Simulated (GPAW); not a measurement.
**Screening of a field by 1T-BiSBr monolayer**

How does 1T-BiSBr monolayer screen a perpendicular field?

Calculated with GPAW 26.7.0; GPAW, PAW setups; layer in a repeated cell with vacuum, relaxation of atoms and in-plane cell, in the first sound run; inputs show where later runs differ.

Most raw output is cut from this account.

## 1. Starting point

The cell holds 3 atoms: 1 Br, 1 Bi and 1 S. Its edges and angles: a = 4.156 Å, b = 4.156 Å, c = 16.900 Å, α = 90.0°, β = 90.0°, γ = 120.0°. Vacuum lies along c.

## 2. Relaxing the atoms

The atoms are relaxed first, since the surface dipole, and with it the work function, follows the positions of the outer layers.

run.py reads:

```python
import json
import numpy as np
from ase import Atoms
from ase.filters import FrechetCellFilter
from ase.optimize import BFGS
from gpaw import GPAW, PW

slab = Atoms(
    ['Br', 'Bi', 'S'],
    positions=[
        [2.07813, 1.19981, 7.00000],
        [0.00000, 0.00000, 8.64422],
        [-0.00000, 2.39961, 9.90007]],
    cell=[[4.15625, 0.0, 0.0], [-2.07812, 3.59942, 0.0], [0.0, 0.0, 16.9001]],
    pbc=[True, True, True])

slab.calc = GPAW(mode=PW(600), xc='PBE', kpts={'size': (9, 9, 1), 'gamma': True},
                 occupations={'name': 'fermi-dirac', 'width': 0.05}, nbands='160%',
                 convergence={'density': 1e-05}, maxiter=200,
                 symmetry={'tolerance': 1e-3}, txt='slab.txt')
result = {}
# The in-plane cell is free; stress needs a cell that repeats along all three vectors
path = []
opt = BFGS(FrechetCellFilter(slab, mask=[1, 1, 0, 0, 0, 1]), maxstep=0.2)
opt.attach(lambda: path.append((slab.get_potential_energy(), slab.positions.tolist(), slab.get_forces().tolist())))
result['relaxed'] = bool(opt.run(fmax=0.02, steps=45))
result['path'] = path
result['cell'] = slab.cell.tolist()
print('in-plane lattice', slab.cell.cellpar().round(4)[[0, 1, 5]])
energy = slab.get_potential_energy()
fermi = slab.calc.get_fermi_level()
v = slab.calc.get_electrostatic_potential().mean((0, 1)) - fermi
n = slab.calc.get_pseudo_density().mean((0, 1))
L = slab.cell[2, 2]
z = np.arange(len(v)) * L / len(v)
low, high = slab.positions[:, 2].min(), slab.positions[:, 2].max()
below, above = np.interp([low - 4.8, high + 4.8], z, v)
slopes = [np.interp(x, z, np.gradient(v, z)) for x in (low - 4.8, high + 4.8)]
eps = np.array([[slab.calc.get_eigenvalues(k, s) for k in range(len(slab.calc.get_ibz_k_points()))]
                for s in range(slab.calc.get_number_of_spins())]) - fermi
top, bottom = eps[eps < 0].max(), eps[eps > 0].min()
dipole = slab.get_dipole_moment()[2]
print(f'energy {energy:.4f} eV, Fermi level {fermi:.4f} eV, dipole {dipole:.5f} e A')
print(f'potential 4.8 A off the faces, from the Fermi level: lower {below:.4f} eV, upper {above:.4f} eV')
print(f'slope of the potential there: lower {slopes[0]:.5f}, upper {slopes[1]:.5f} eV/A')
print(f'nearest levels on the mesh: {top:.4f} and {bottom:.4f} eV')
print('magnetic moment', round(slab.get_magnetic_moment(), 3))
result.update(energy=energy, fermi=fermi, dipole=dipole, below=below, above=above, slopes=slopes, edges=[top, bottom],
              z=z.tolist(), v=v.tolist(), n=n.tolist(), positions=slab.positions.tolist(),
              forces=slab.get_forces(apply_constraint=False).tolist(), moments=slab.get_magnetic_moments().tolist())
json.dump(result, open('result.json', 'w'))
```

Launch:

```console
OMP_NUM_THREADS=1 OPENBLAS_NUM_THREADS=1 python run.py
```

The job ended after 6.2 min (1 thread of Arm Neoverse V2, shared host; peak memory 0.38 GiB).

Numbers from this step:

```yaml
dipole_along_the_normal: 0.002574 e·Å
levels_nearest_the_fermi_level_on_the_mesh: -0.9323, 0.8244 eV from the Fermi level
```

Electrostatic potential energy of an electron (without an applied field's), less the Fermi level, planar mean against z:

z (Å), electrostatic potential energy of an electron (without an applied field's), less the Fermi level, planar mean (eV) and a bar from the least value:
```
        0        5.7 ##############################
        1        5.7 ##############################
        2        5.7 ##############################
        3        5.7 ##############################
        4        5.7 ##############################
        5        5.6 ##############################
        6        2.2 ########################
        7       -6.9 #########
        8       -3.5 ##############
        9      -12.1 
       10      -10.1 ###
       11        3.7 ###########################
       12        5.6 ##############################
       13        5.7 ##############################
       14        5.7 ##############################
       15        5.7 ##############################
       16        5.7 ##############################
```

Table of pseudo valence density, planar mean by z:

```
z (Å)  pseudo valence density, planar mean (e/Å³)
 0.00                                           0
 0.53                                           0
 0.88                                           0
 1.41                                           0
 1.76                                           0
 2.29                                      1.5e-6
 2.64                                      4.6e-6
 3.17                                      2.4e-5
 3.70                                      1.3e-4
 4.05                                      3.9e-4
 4.58                                     0.00212
 4.93                                     0.00658
 5.46                                      0.0361
 5.81                                       0.105
 6.34                                       0.272
 6.87                                       0.274
 7.22                                       0.293
 7.75                                       0.211
 8.10                                       0.301
 8.63                                       0.983
 8.98                                       0.740
 9.51                                       0.360
 9.86                                       0.323
10.39                                       0.267
10.91                                       0.123
11.27                                      0.0462
11.79                                     0.00903
12.15                                     0.00302
12.68                                      6.0e-4
13.03                                      2.0e-4
13.56                                      4.1e-5
14.08                                      8.3e-6
14.44                                      2.9e-6
14.96                                           0
15.32                                           0
15.84                                           0
16.20                                           0
16.72                                           0
```

The relaxation lowered the energy of the cell by 0.254 eV (energies extrapolated to zero smearing; the optimiser's log prints free energies). The largest force left on a free atom is 0.0097 eV/Å.

## 3. Plane waves, PBE

The work function is the vacuum plateau of the electrostatic potential less the Fermi level; a dipole layer lets the two faces have plateaus of their own.

This step: GPAW, PAW setups; slab in vacuum (GPAW 26.7.0).

The cell differs from the one that the last finished run ended in (c 16.900 → 17.356 Å).

Edit run.py of step 2 so:

```diff
@@ -3,4 +3,2 @@
 from ase import Atoms
-from ase.filters import FrechetCellFilter
-from ase.optimize import BFGS
 from gpaw import GPAW, PW
@@ -10,21 +8,14 @@
     positions=[
-        [2.07813, 1.19981, 7.00000],
-        [0.00000, 0.00000, 8.64422],
-        [-0.00000, 2.39961, 9.90007]],
-    cell=[[4.15625, 0.0, 0.0], [-2.07812, 3.59942, 0.0], [0.0, 0.0, 16.9001]],
-    pbc=[True, True, True])
+        [2.05180, 1.18461, 7.00000],
+        [0.00000, 0.00000, 8.95797],
+        [0.00000, 2.36920, 10.35569]],
+    cell=[[4.10358, 0.0, 0.0], [-2.05179, 3.55381, 0.0], [0.0, 0.0, 17.3557]],
+    pbc=[True, True, False])
 
-slab.calc = GPAW(mode=PW(600), xc='PBE', kpts={'size': (9, 9, 1), 'gamma': True},
+slab.calc = GPAW(mode=PW(400), xc='PBE', kpts={'size': (9, 9, 1), 'gamma': True},
                  occupations={'name': 'fermi-dirac', 'width': 0.05}, nbands='160%',
                  convergence={'density': 1e-05}, maxiter=200,
+                 poissonsolver={'dipolelayer': 'xy'},
                  symmetry={'tolerance': 1e-3}, txt='slab.txt')
 result = {}
-# The in-plane cell is free; stress needs a cell that repeats along all three vectors
-path = []
-opt = BFGS(FrechetCellFilter(slab, mask=[1, 1, 0, 0, 0, 1]), maxstep=0.2)
-opt.attach(lambda: path.append((slab.get_potential_energy(), slab.positions.tolist(), slab.get_forces().tolist())))
-result['relaxed'] = bool(opt.run(fmax=0.02, steps=45))
-result['path'] = path
-result['cell'] = slab.cell.tolist()
-print('in-plane lattice', slab.cell.cellpar().round(4)[[0, 1, 5]])
 energy = slab.get_potential_energy()
```

Wall time 18 s (1 thread); peak memory 0.21 GiB.

This step gave:

- dipole along the normal: 0.001596 e·Å
- levels nearest the Fermi level on the mesh: -0.9316, 0.8272 eV from the Fermi level
- upper work function: 5.683 eV
- lower work function: 5.704 eV
- upper ionisation energy: 6.614 eV

Table of electrostatic potential energy of an electron (without an applied field's), less the Fermi level, planar mean by z:

z (Å), electrostatic potential energy of an electron (without an applied field's), less the Fermi level, planar mean (eV) and a bar from the least value:
```
        0        5.7 ##############################
        1        5.7 ##############################
        2        5.7 ##############################
        3        5.7 ##############################
        4        5.7 ##############################
        5        5.6 ##############################
        6        4.1 ############################
        7       -9.1 #########
        8       -0.9 #####################
        9      -15.3 
       10       -6.9 ############
       11        1.3 ########################
       12        5.5 ##############################
       13        5.7 ##############################
       14        5.7 ##############################
       15        5.7 ##############################
       16        5.7 ##############################
       17        5.7 ##############################
```

The pseudo valence density, planar mean by z:

```
z (Å)  pseudo valence density, planar mean (e/Å³)
 0.00                                           0
 0.43                                           0
 0.86                                           0
 1.29                                           0
 1.93                                           0
 2.36                                      1.4e-6
 2.79                                      3.8e-6
 3.21                                      1.3e-5
 3.64                                      4.9e-5
 4.07                                      1.9e-4
 4.71                                     0.00144
 5.14                                     0.00572
 5.57                                      0.0229
 6.00                                      0.0867
 6.43                                       0.232
 6.86                                       0.269
 7.50                                       0.289
 7.93                                       0.213
 8.36                                       0.302
 8.78                                       0.869
 9.21                                       0.773
 9.64                                       0.375
10.28                                       0.273
10.71                                       0.261
11.14                                       0.133
11.57                                      0.0401
12.00                                      0.0106
12.43                                     0.00280
13.07                                      3.9e-4
13.50                                      1.1e-4
13.93                                      2.9e-5
14.36                                      7.6e-6
14.78                                      1.9e-6
15.21                                           0
15.86                                           0
16.28                                           0
16.71                                           0
17.14                                           0
```

The layer is gapped, so the Fermi level lies somewhere inside the gap, set by smearing and numerics, and these work functions are no property of the material; the band edges below the vacuum level are. The potential is flat to 5.6e-5 eV/Å where it is read, so the vacuum is wide enough.

## 4. Field on

A uniform field along the normal polarises the slab; the atoms stay fixed, so this is the electronic response alone.

Edit run.py of step 3 so:

```diff
@@ -4,2 +4,3 @@
 from gpaw import GPAW, PW
+from gpaw.external import ConstantElectricField
 
@@ -18,2 +19,3 @@
                  poissonsolver={'dipolelayer': 'xy'},
+                 external=ConstantElectricField(-0.2, [0, 0, 1]),
                  symmetry={'tolerance': 1e-3}, txt='slab.txt')
```

Run time: 57 s. Hardware: 1 thread; peak memory 0.3 GiB.

This step gave:

```
dipole along the normal                                         : -0.07902 e·Å
levels nearest the Fermi level on the mesh                      : -0.9430, 0.8335 eV from the Fermi level
potential below the slab, the applied field's own ramp left out : 5.211 eV from the Fermi level
potential above the slab, the applied field's own ramp left out : 6.191 eV from the Fermi level
```

Electrostatic potential energy of an electron (without an applied field's), less the Fermi level, planar mean against z:

```
z (Å)  electrostatic potential energy of an electron (without an applied field's), less the Fermi level, planar mean (eV)
  0.0                                                                                                                5.70
  0.5                                                                                                                5.21
  1.0                                                                                                                5.21
  1.5                                                                                                                5.21
  2.0                                                                                                                5.21
  2.5                                                                                                                5.21
  3.0                                                                                                                5.21
  3.5                                                                                                                5.21
  4.0                                                                                                                5.21
  4.5                                                                                                                5.20
  5.0                                                                                                                5.15
  5.5                                                                                                                4.91
  6.0                                                                                                                3.68
  6.5                                                                                                               -1.80
  7.0                                                                                                               -9.42
  7.5                                                                                                               -3.17
  8.0                                                                                                               -1.01
  8.5                                                                                                               -8.23
  9.0                                                                                                               -15.2
  9.5                                                                                                               -7.56
 10.0                                                                                                               -6.62
 10.5                                                                                                               -8.29
 11.0                                                                                                                1.76
 11.5                                                                                                                5.20
 12.0                                                                                                                5.98
 12.5                                                                                                                6.14
 13.0                                                                                                                6.18
 13.5                                                                                                                6.19
 14.0                                                                                                                6.19
 14.5                                                                                                                6.19
 15.0                                                                                                                6.19
 15.5                                                                                                                6.19
 16.0                                                                                                                6.19
 16.5                                                                                                                6.19
 17.0                                                                                                                6.14
```

Force by atom:

```
atom  x (eV/Å)  y (eV/Å)  z (eV/Å)    size
 Br1    0.0000    0.0000    0.0445  0.0445
 Bi2    0.0000    0.0000   -0.0644  0.0644
  S3    0.0000    0.0000    0.0215  0.0215
```

The dipole is now -0.0790 e Å, against 0.0016 in the run without a field.

## 5. Field on

Edit run.py of step 4 so:

```diff
@@ -19,3 +19,3 @@
                  poissonsolver={'dipolelayer': 'xy'},
-                 external=ConstantElectricField(-0.2, [0, 0, 1]),
+                 external=ConstantElectricField(-0.1, [0, 0, 1]),
                  symmetry={'tolerance': 1e-3}, txt='slab.txt')
```

The job ended after 53 s (1 thread; peak memory 0.3 GiB).

This step gave:

- dipole along the normal: -0.03864 e·Å
- levels nearest the Fermi level on the mesh: -0.9385, 0.8293 eV from the Fermi level
- potential below the slab, the applied field's own ramp left out: 5.456 eV from the Fermi level
- potential above the slab, the applied field's own ramp left out: 5.935 eV from the Fermi level

The electrostatic potential energy of an electron (without an applied field's), less the Fermi level, planar mean by z:

```
z (Å)  electrostatic potential energy of an electron (without an applied field's), less the Fermi level, planar mean (eV)
    0                                                                                                                5.70
    1                                                                                                                5.46
    2                                                                                                                5.46
    3                                                                                                                5.46
    4                                                                                                                5.45
    5                                                                                                                5.39
    6                                                                                                                3.90
    7                                                                                                               -9.27
    8                                                                                                              -0.947
    9                                                                                                               -15.3
   10                                                                                                               -6.74
   11                                                                                                                1.55
   12                                                                                                                5.73
   13                                                                                                                5.93
   14                                                                                                                5.93
   15                                                                                                                5.94
   16                                                                                                                5.94
   17                                                                                                                5.91
```

The dipole is now -0.0386 e Å, against 0.0016 in the run without a field.

## 6. In a field

Edit run.py of step 5 so:

```diff
@@ -19,3 +19,3 @@
                  poissonsolver={'dipolelayer': 'xy'},
-                 external=ConstantElectricField(-0.1, [0, 0, 1]),
+                 external=ConstantElectricField(-0.05, [0, 0, 1]),
                  symmetry={'tolerance': 1e-3}, txt='slab.txt')
```

Elapsed: 53 s, on 1 thread; peak memory 0.3 GiB.

(Part 1 of 2 ends here.)

[Logs are printed without paths, hosts, clocks, repeated set-up lines and the standing remarks that a program may print on its own settings, such as how far it seeks lower states.]

[Hosts, paths, dates, database ids (printed as entryN), source tags and the programs' standing remarks are cut or masked in the printed files.]
